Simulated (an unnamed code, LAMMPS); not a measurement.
# Aqueous K+ and HSO4-, 2.1 mol of salt per kg of water at 300 K (173 atoms): cheaper and dearer calculations compared, part 2 of 3

Aim: see how far forces, energy, pressure and gap of aqueous K+ and HSO4-, 2.1 mol of salt per kg of water at 300 K (173 atoms) move when the settings change, and what each change costs. A setting counts as converged where the r.m.s. difference of forces stays under 1 % of the r.m.s. force.

unnamed code; Kohn-Sham DFT, PBE+D3(BJ), PAW (set soft_2), plane waves.

The cell: 61 O, 2 S, 108 H and 2 K. The network of contacts between molecules at the start is that of the classical potential that made the cell. The concentration wasn't checked against solubility and may exceed it. The density was typed from a rule of thumb and may lie off the real one at this temperature. Only the Γ point is sampled in the main run, in a cell whose shortest periodic width is 12 Å.

So far. Step 4 (Functional r2SCAN+D3(BJ) (500 eV)): Forces differ from the reference by 275 meV/Å r.m.s., 48 % of their size; the pressure by -2.1 GPa and the gap by +0.60 eV. It took 75 s and 9 cycles; the reference's time can't be set against it, since the two runs asked for unlike analyses.

### 5. K-mesh 2×2×2

Large cells are often run on few k-points; this run checks whether the reference had enough.

This step: Kohn-Sham DFT, PBE+D3(BJ), PAW (set soft_2), plane waves (unnamed code).

Input file input.yaml:

```yaml
crystal:
  lattice:
    - [12.02799, 0.0, 0.0]
    - [0.0, 12.02799, 0.0]
    - [0.0, 0.0, 12.02799]
  atoms:
    [... the 173 atom lines of step 3 ...]
kpoints:
  mp_grid: { grid: [2, 2, 2] }
hamiltonian:
  xc: pbe
  dispersion: d3bj
scf:
  occupations: { method: fixed }
output:
  forces: true
  stress: true
  populations: true
  dos:
    method: { smearing: { sigma: 0.08 } }
    de: 0.1
    projected: { site_lists: { H: [H], K: [K], O: [O], S: [S] } }
  eigenvalues: true
```

Run with:

```sh
$ dft run input.yaml --threads 4 --pin off --max-ram 8192MiB --backend cpu --events-out ev --progress --plain --runs-dir out
```

Numbers of over 12 decimals in the logs are rounded to 6 here.

Log:

```text
[...]
Crystal: 173 atoms, lattice volume = 1740.120 Å³
Basis set: ecut = 420 eV, 33881 PW (Γ), exchange–correlation on 162×162×162 points (8 copies of the dense FFT grid, shifted against one another)
Bands: 425, of which v1, the nominal top of the filled ones, is band 252 counted from 1 (251 counted from 0)
Symmetry: 1 space group operations
[...]
k-points: 8
[...]
SCF iter   1: F=—  HF=-41235.872732 eV  |F-HF|=—  |Δ(HF+E_count)|=         —  Δρ=2.96e-3  dr2=1.64e-1  ethr=1.77e-3  ⟨swp⟩=4.4  Hψ=12784  notcnv=0  defer=1366
[...]
SCF iter   8: F=—  HF=-41235.743547 eV  |F-HF|=—  |Δ(HF+E_count)|=   1.07e-6  Δρ=7.37e-6  dr2=8.22e-7  ethr=4.86e-10  ⟨swp⟩=2.9  Hψ=4161  notcnv=0  defer=1336
SCF iter   9: F=-41235.743546 eV  HF=-41235.743546 eV  |F-HF|=4.51e-9  |Δ(HF+E_count)|=   8.64e-8  Δρ=1.79e-6  dr2=5.25e-8  ethr=1.98e-11  ⟨swp⟩=16.0  Hψ=26071  notcnv=0
SCF 1 converged in 9 iterations: F = -41235.743546 eV  dr2 = 5.25e-8
[...]
SCF converged after 9 iterations
Free energy (F): -41235.743546 eV
[...]
Internal energy: -41235.743546 eV  (E = F + TS)
E sigma→0 (E₀):  -41235.743546 eV
Fermi energy:    -1.670896 eV
[...]
Σ components = -41235.743546   (vs F -41235.743546, Δ=0.00e0)
--- Forces (eV/Å), atoms counted from 1 ---
  atom   1  O     -0.73075968     1.19852063     0.51959867
  atom   2  S     -1.21247739    -0.15164850    -0.60777123
  atom   3  O      0.57839561    -1.34966500     1.04725282
  atom   4  O      0.19333972    -0.34843191    -2.26202590
[...]
atom 173  K     -0.23798798    -0.02787892    -0.05376622
  max |Σ_I F_I| component: 1.28e-4 eV/Å
--- Stress (GPa, compression-positive) ---
       -0.966378       0.057237       0.434989
        0.057237      -1.612130      -0.155073
        0.434990      -0.155073      -1.514662
  P = ⅓ Tr σ = -1.3644 GPa (-13.644 kbar)
--- Band table (eV; the first three rows and the last of 8) ---
[...]
--- Löwdin populations: 173 sites ---
  site symbol       q [e]
     0      O      6.6688
     1      S      3.4703
     2      O      6.7366
[...]
172      K      8.1321
  spilling = 0.011670 (of n_electrons = 504.000000)
```

Run time: 5.8 min. Hardware: 4 threads of Arm Neoverse V1, shared host; peak memory 6.1 GiB.

The program notes that it cut back its work space to fit the memory limit.

Forces differ from the reference by 0.51 meV/Å r.m.s., 0.089 % of their size, well within a tolerance of 1 %; the energy by -0.23 meV/atom. It took 5.8 min and 9 cycles; the reference's time can't be set against it, since the two runs asked for unlike analyses.

### 6. Functional r2SCAN+D3(BJ) (500 eV)

The meta-GGA r2SCAN uses the kinetic energy density as well as the density and its gradient. Besides, the parameters of the dispersion term change with the functional and the cutoff goes from 420 to 500 eV.

This step: Kohn-Sham DFT, r2SCAN+D3(BJ), PAW (set soft_2), plane waves (unnamed code).

input.yaml, the sections that differ from step 5:

```yaml
kpoints:
  mp_grid: { grid: [1, 1, 1] }
hamiltonian:
  xc: r2scan
  dispersion: d3bj
output:
  forces: true
  stress: true
  populations: intrinsic
  dos:
    method: { smearing: { sigma: 0.1 } }
    de: 0.1
    projected: { site_lists: { H: [H], K: [K], O: [O], S: [S] } }
  eigenvalues: true
# crystal, scf: as in step 5
```

Log:

```text
[...]
Crystal: 173 atoms, lattice volume = 1740.120 Å³
Basis set: ecut = 500 eV, 43867 PW (Γ), exchange–correlation on 360×360×360 points (64 copies of the dense FFT grid, shifted against one another)
Bands: 425, of which v1, the nominal top of the filled ones, is band 252 counted from 1 (251 counted from 0)
Symmetry: 1 space group operations
[...]
k-points: 1
[...]
SCF iter   1: F=—  HF=-41323.995464 eV  |F-HF|=—  |Δ(HF+E_count)|=         —  Δρ=6.26e-3  dr2=6.73e-1  dr2_τ=8.20e0  ethr=1.77e-3  ⟨swp⟩=5.0  Hψ=1631  notcnv=0  defer=170
[...]
SCF iter   8: F=—  HF=-41321.735799 eV  |F-HF|=—  |Δ(HF+E_count)|=   6.62e-6  Δρ=9.61e-6  dr2=1.25e-6  dr2_τ=1.68e-7  ethr=1.22e-9  ⟨swp⟩=3.0  Hψ=532  notcnv=0  defer=166
SCF iter   9: F=-41321.735800 eV  HF=-41321.735800 eV  |F-HF|=1.76e-7  |Δ(HF+E_count)|=   1.06e-6  Δρ=1.93e-6  dr2=6.94e-8  dr2_τ=7.21e-9  ethr=1.98e-11  ⟨swp⟩=16.0  Hψ=3552  notcnv=0
SCF 1 converged in 9 iterations: F = -41321.735800 eV  dr2 = 6.94e-8
[...]
SCF converged after 9 iterations
Free energy (F): -41321.735800 eV
[...]
Internal energy: -41321.735800 eV  (E = F + TS)
E sigma→0 (E₀):  -41321.735800 eV
Fermi energy:    -2.159494 eV
[...]
Σ components = -41321.735800   (vs F -41321.735800, Δ=0.00e0)
--- Forces (eV/Å), atoms counted from 1 ---
  atom   1  O     -0.55957162     0.68050330     0.31148545
  atom   2  S     -1.18361353    -0.21915425    -0.72545345
  atom   3  O      0.59228149    -0.62392030     0.63392172
  atom   4  O      0.22274121    -0.22402754    -1.43005469
[...]
atom 173  K     -0.18629086    -0.04910832    -0.05903309
  max |Σ_I F_I| component: 1.36e-4 eV/Å
--- Stress (GPa, compression-positive) ---
       -2.981343      -0.021684       0.472715
       -0.021683      -3.723763      -0.261710
        0.472717      -0.261710      -3.831501
  P = ⅓ Tr σ = -3.5122 GPa (-35.122 kbar)
--- Band table (eV) ---
[...]
--- intrinsic populations: 173 sites ---
  site symbol       q [e]
     0      O      6.8089
     1      S      3.4663
     2      O      6.9041
[...]
172      K      8.1171
  spilling = 0.000000 (of n_electrons = 504.000000)
```

It took 76 s on 4 threads; peak memory 4.7 GiB.

Forces differ from the reference by 275 meV/Å r.m.s., 48 % of their size; the pressure by -2.1 GPa and the gap by +0.60 eV. It took 76 s and 9 cycles; the reference's time can't be set against it, since the two runs asked for unlike analyses.

### 7. Cutoff 500 eV

The basis is enlarged, to see how much basis error the reference still holds. It goes from 420 to 500 eV.

This step: Kohn-Sham DFT, PBE+D3(BJ), PAW (set soft_2), plane waves (unnamed code).

input.yaml, the sections that differ from step 6:

```yaml
hamiltonian:
  xc: pbe
  dispersion: d3bj
output:
  forces: true
  stress: true
  populations: intrinsic
  dos:
    method: { smearing: { sigma: 0.15 } }
    de: 0.1
    projected: { site_lists: { H: [H], K: [K], O: [O], S: [S] } }
  eigenvalues: true
basis:
  ecutwfc: "500 eV"
# crystal, kpoints, scf: as in step 6
```

Log:

```text
[...]
Crystal: 173 atoms, lattice volume = 1740.120 Å³
Basis set: ecut = 500 eV, 43867 PW (Γ), exchange–correlation on 180×180×180 points (8 copies of the dense FFT grid, shifted against one another)
Bands: 425, of which v1, the nominal top of the filled ones, is band 252 counted from 1 (251 counted from 0)
Symmetry: 1 space group operations
[...]
k-points: 1
[...]
SCF iter   1: F=—  HF=-41236.517600 eV  |F-HF|=—  |Δ(HF+E_count)|=         —  Δρ=3.13e-3  dr2=1.69e-1  ethr=1.77e-3  ⟨swp⟩=4.0  Hψ=1621  notcnv=0  defer=170
[...]
SCF iter   8: F=—  HF=-41236.393877 eV  |F-HF|=—  |Δ(HF+E_count)|=   1.07e-6  Δρ=7.21e-6  dr2=8.12e-7  ethr=5.32e-10  ⟨swp⟩=3.0  Hψ=510  notcnv=0  defer=166
SCF iter   9: F=-41236.393877 eV  HF=-41236.393876 eV  |F-HF|=7.84e-9  |Δ(HF+E_count)|=   8.02e-8  Δρ=1.77e-6  dr2=5.33e-8  ethr=1.98e-11  ⟨swp⟩=16.0  Hψ=3173  notcnv=0
SCF 1 converged in 9 iterations: F = -41236.393877 eV  dr2 = 5.33e-8
[...]
SCF converged after 9 iterations
Free energy (F): -41236.393877 eV
[...]
Internal energy: -41236.393877 eV  (E = F + TS)
E sigma→0 (E₀):  -41236.393877 eV
Fermi energy:    -1.670611 eV
[...]
Σ components = -41236.393877   (vs F -41236.393877, Δ=0.00e0)
--- Forces (eV/Å), atoms counted from 1 ---
  atom   1  O     -0.74243222     1.19460754     0.51814390
  atom   2  S     -1.21247916    -0.15358615    -0.60808982
  atom   3  O      0.57819272    -1.35065048     1.05017914
  atom   4  O      0.19361117    -0.34903337    -2.26454168
[...]
atom 173  K     -0.23784982    -0.02787221    -0.05393051
  max |Σ_I F_I| component: 1.05e-4 eV/Å
--- Stress (GPa, compression-positive) ---
       -0.988952       0.055577       0.435652
        0.055577      -1.639230      -0.158883
        0.435652      -0.158883      -1.547243
  P = ⅓ Tr σ = -1.3918 GPa (-13.918 kbar)
--- Band table (eV) ---
[...]
--- intrinsic populations: 173 sites ---
  site symbol       q [e]
     0      O      6.7937
     1      S      3.5202
     2      O      6.8822
[...]
172      K      8.1279
  spilling = -0.000000 (of n_electrons = 504.000000)
```

It took 40 s on 4 threads; peak memory 2.9 GiB; 2.6 min of CPU time.

Forces differ from the reference by 5.7 meV/Å r.m.s., 1.00 % of their size, within a tolerance of 1 %; the energy by -4.0 meV/atom and the pressure by -0.028 GPa.

### 8. All settings compared

Each row is set against the plane-wave reference (Kohn-Sham DFT, PBE+D3(BJ), PAW (set soft_2), plane waves; r.m.s. force component 0.574 eV/Å). Energies are set beside the reference only for runs with its functional, potentials and electron count. The program adds a Pulay correction for the finite basis to its stress, so pressure follows the cutoff otherwise than in a code without one. Times are for 4 threads of Arm Neoverse V1, shared host. The reference's time includes grids, which some other runs skip.

| run | Δ force, r.m.s. (meV/Å) | share of r.m.s. force (%) | Δ energy (meV/atom) | Δ pressure (GPa) | Δ gap (eV) | cycles | time | host memory (GiB) |
| --- | --- | --- | --- | --- | --- | --- | --- | --- |
| reference | - | - | - | - | - | 9 | 34 s | 2.3 |
| functional r2SCAN+D3(BJ) (500 eV) | 275 | 47.8 | - | -2.15 | 0.604 | 9 | 75 s | 4.7 |
| k-mesh 2×2×2 | 0.511 | 0.089 | -0.234 | -3.0e-4 | 6.0e-4 | 9 | 5.8 min | 6.1 |
| functional r2SCAN+D3(BJ) (500 eV) | 275 | 47.8 | - | -2.15 | 0.604 | 9 | 76 s | 4.7 |
| cutoff 500 eV | 5.74 | 1.000 | -3.99 | -0.0277 | 0.0012 | 9 | 40 s | 2.9 |

### 9. What the reference run shows

With the settings judged, the reference run is read for its physics.

Neighbours are counted within 1.21 Å (H-O), 3.52 Å (O-K), 1.98 Å (O-S).

Length of the force by element and coordination:

| element | coordination | atoms | mean length of the force (eV/Å) | spread | least | most |
| --- | --- | --- | --- | --- | --- | --- |
| H | all | 108 | 0.908 | 0.299 | 0.221 | 1.56 |
| K | all | 2 | 0.201 | 0.0443 | 0.157 | 0.245 |
| K | 6 | 1 | 0.245 | 0 | 0.245 | 0.245 |
| K | 9 | 1 | 0.157 | 0 | 0.157 | 0.157 |
| O | all | 61 | 0.812 | 0.566 | 0.103 | 3.04 |
| O | 1 | 5 | 2.30 | 0.583 | 1.53 | 3.04 |
| O | 2 | 42 | 0.721 | 0.346 | 0.103 | 1.66 |
| O | 3 | 14 | 0.555 | 0.163 | 0.318 | 0.896 |
| S | all | 2 | 2.32 | 0.951 | 1.36 | 3.27 |

Löwdin charges by element and coordination (they lack the spilled electrons, 0.034 e an atom on average):

| element | coordination | atoms | mean charge (e) | spread | least | most |
| --- | --- | --- | --- | --- | --- | --- |
| H | all | 108 | 0.388 | 0.0107 | 0.363 | 0.415 |
| K | all | 2 | 0.856 | 0.0141 | 0.842 | 0.870 |
| K | 6 | 1 | 0.870 | 0 | 0.870 | 0.870 |
| K | 9 | 1 | 0.842 | 0 | 0.842 | 0.842 |
| O | all | 61 | -0.701 | 0.0298 | -0.787 | -0.637 |
| O | 1 | 5 | -0.753 | 0.0222 | -0.787 | -0.729 |
| O | 2 | 42 | -0.692 | 0.0238 | -0.769 | -0.637 |
| O | 3 | 14 | -0.713 | 0.0252 | -0.756 | -0.663 |
| S | all | 2 | 2.53 | 0.0019 | 2.53 | 2.53 |

States in the cell by windows of 1 eV, zero at the Fermi level; the larger projections on atomic orbitals stand beside the total:

| from (eV) | to (eV) | total | O p | H s | O s |
| --- | --- | --- | --- | --- | --- |
| -18 | -17 | 18.4 | 0.5 | 4.0 | 13.8 |
| -17 | -12 | 0.0 | 0.0 | 0.0 | 0.0 |
| -12 | -11 | 6.1 | 0.0 | 0.0 | 0.0 |
| -11 | -10 | 7.9 | 1.1 | 0.3 | 0.4 |
| -10 | -9 | 2.0 | 0.9 | 0.2 | 0.5 |
| -9 | -8 | 4.4 | 2.9 | 1.0 | 0.1 |
| -8 | -7 | 35.9 | 24.2 | 9.9 | 0.6 |
| -7 | -6 | 64.6 | 44.6 | 17.7 | 0.9 |
| -6 | -5 | 14.4 | 10.0 | 2.5 | 1.1 |
| -5 | -4 | 17.5 | 13.6 | 1.7 | 1.7 |
| -4 | -3 | 46.6 | 38.3 | 3.5 | 3.9 |
| -3 | -2 | 52.0 | 45.4 | 2.1 | 3.5 |
| -2 | -1 | 60.3 | 58.3 | 0.4 | 0.7 |
| -1 | 0 | 65.3 | 64.3 | 0.3 | 0.1 |
| 0 | 1 | 1.0 | 1.0 | 0.0 | 0.0 |
| 1 | 4 | 0.0 | 0.0 | 0.0 | 0.0 |
| 4 | 5 | 2.0 | 0.1 | 1.1 | 0.5 |

With fixed occupations the program's Fermi level is the highest filled level; weight inside the gap is the broadening of levels at its edges.

Between -26 and -18 eV lie 104 more states.

The levels nearest the highest filled one (over half full), pooled over k-points and spins:

| level less the highest filled one (eV) | occupation |
| --- | --- |
| -0.4 | 2 |
| -0.378 | 2 |
| -0.244 | 2 |
| -0.213 | 2 |
| -0.158 | 2 |
| 0 | 2 |
| 4.28 | 0 |
| 5.44 | 0 |
| 5.57 | 0 |
| 5.72 | 0 |
| 5.80 | 0 |
| 5.87 | 0 |

Valence density in the bc plane at fractional x = 0.231, with atoms of S and O and H and K within 0.2 Å of it. It is the smooth field of the valence electrons, not physical close to the nuclei.

Values in e/Å³, 13 rows by 16 columns, each cell a mean:
```
0.2 0.2 1.1 1.2 0.2 0.0 0.1 0.5 1.0 0.3 0.0 0.0 0.0 0.1 0.5 0.8
0.1 0.0 0.1 0.2 0.7 0.7 0.1 0.3 0.8 0.3 0.1 0.1 0.1 0.0 0.3 0.4
0.1 0.1 0.0 0.1 0.8 1.2 0.1 0.0 0.1 0.3 0.2 0.1 0.0 0.2 1.4 0.5
0.7 0.4 0.1 0.0 0.1 0.1 0.0 0.0 0.9 4.1 1.1 0.1 0.0 0.7 4.7 2.1
1.1 0.4 0.0 0.0 0.0 0.0 0.2 0.2 0.5 2.1 0.5 0.1 0.0 0.1 0.4 1.1
3.5 0.2 0.0 0.0 0.0 0.3 2.5 2.3 0.2 0.0 0.0 0.1 0.2 0.1 0.2 3.4
0.7 0.1 0.0 0.0 0.0 0.2 2.0 1.8 0.2 0.0 0.0 0.1 0.2 0.1 0.1 0.7
0.0 0.0 0.1 0.3 0.2 0.0 0.1 0.1 0.8 0.8 0.1 0.0 0.1 0.1 0.0 0.0
0.0 0.0 0.1 0.2 0.1 0.0 0.0 0.2 2.5 2.7 0.2 0.0 0.0 0.0 0.0 0.0
0.0 0.0 0.3 0.2 0.1 0.0 0.0 0.0 0.2 0.3 0.1 0.0 0.0 0.0 0.0 0.0
0.0 0.1 0.4 0.4 0.0 0.0 0.0 0.0 0.0 0.2 0.3 0.2 0.1 0.1 0.0 0.0
0.0 0.1 0.3 0.2 0.0 0.0 0.0 0.0 0.0 0.3 0.7 0.6 0.2 0.1 0.0 0.0
0.1 0.3 2.1 0.9 0.1 0.0 0.0 0.1 0.1 0.1 0.1 0.1 0.0 0.1 0.1 0.1
```
Columns run along b (12.0 Å), rows up along c (12.0 Å). Atoms in or near the plane, at fractional coordinates: S at (0.01, 0.68), O at (0.90, 0.74), O at (0.99, 0.56), H at (0.55, 0.91), H at (0.70, 0.12), O at (0.59, 0.70), H at (0.16, 0.06), H at (0.21, 0.94), K at (0.43, 0.54).

(Part 2 of 3 ends here.)

[Logs are printed without paths, hosts, clocks, repeated set-up lines and the standing remarks that a program may print on its own settings, such as how far it seeks lower states.]

[Hosts, paths, dates, database ids (printed as entryN), source tags and the programs' standing remarks are cut or masked in the printed files.]
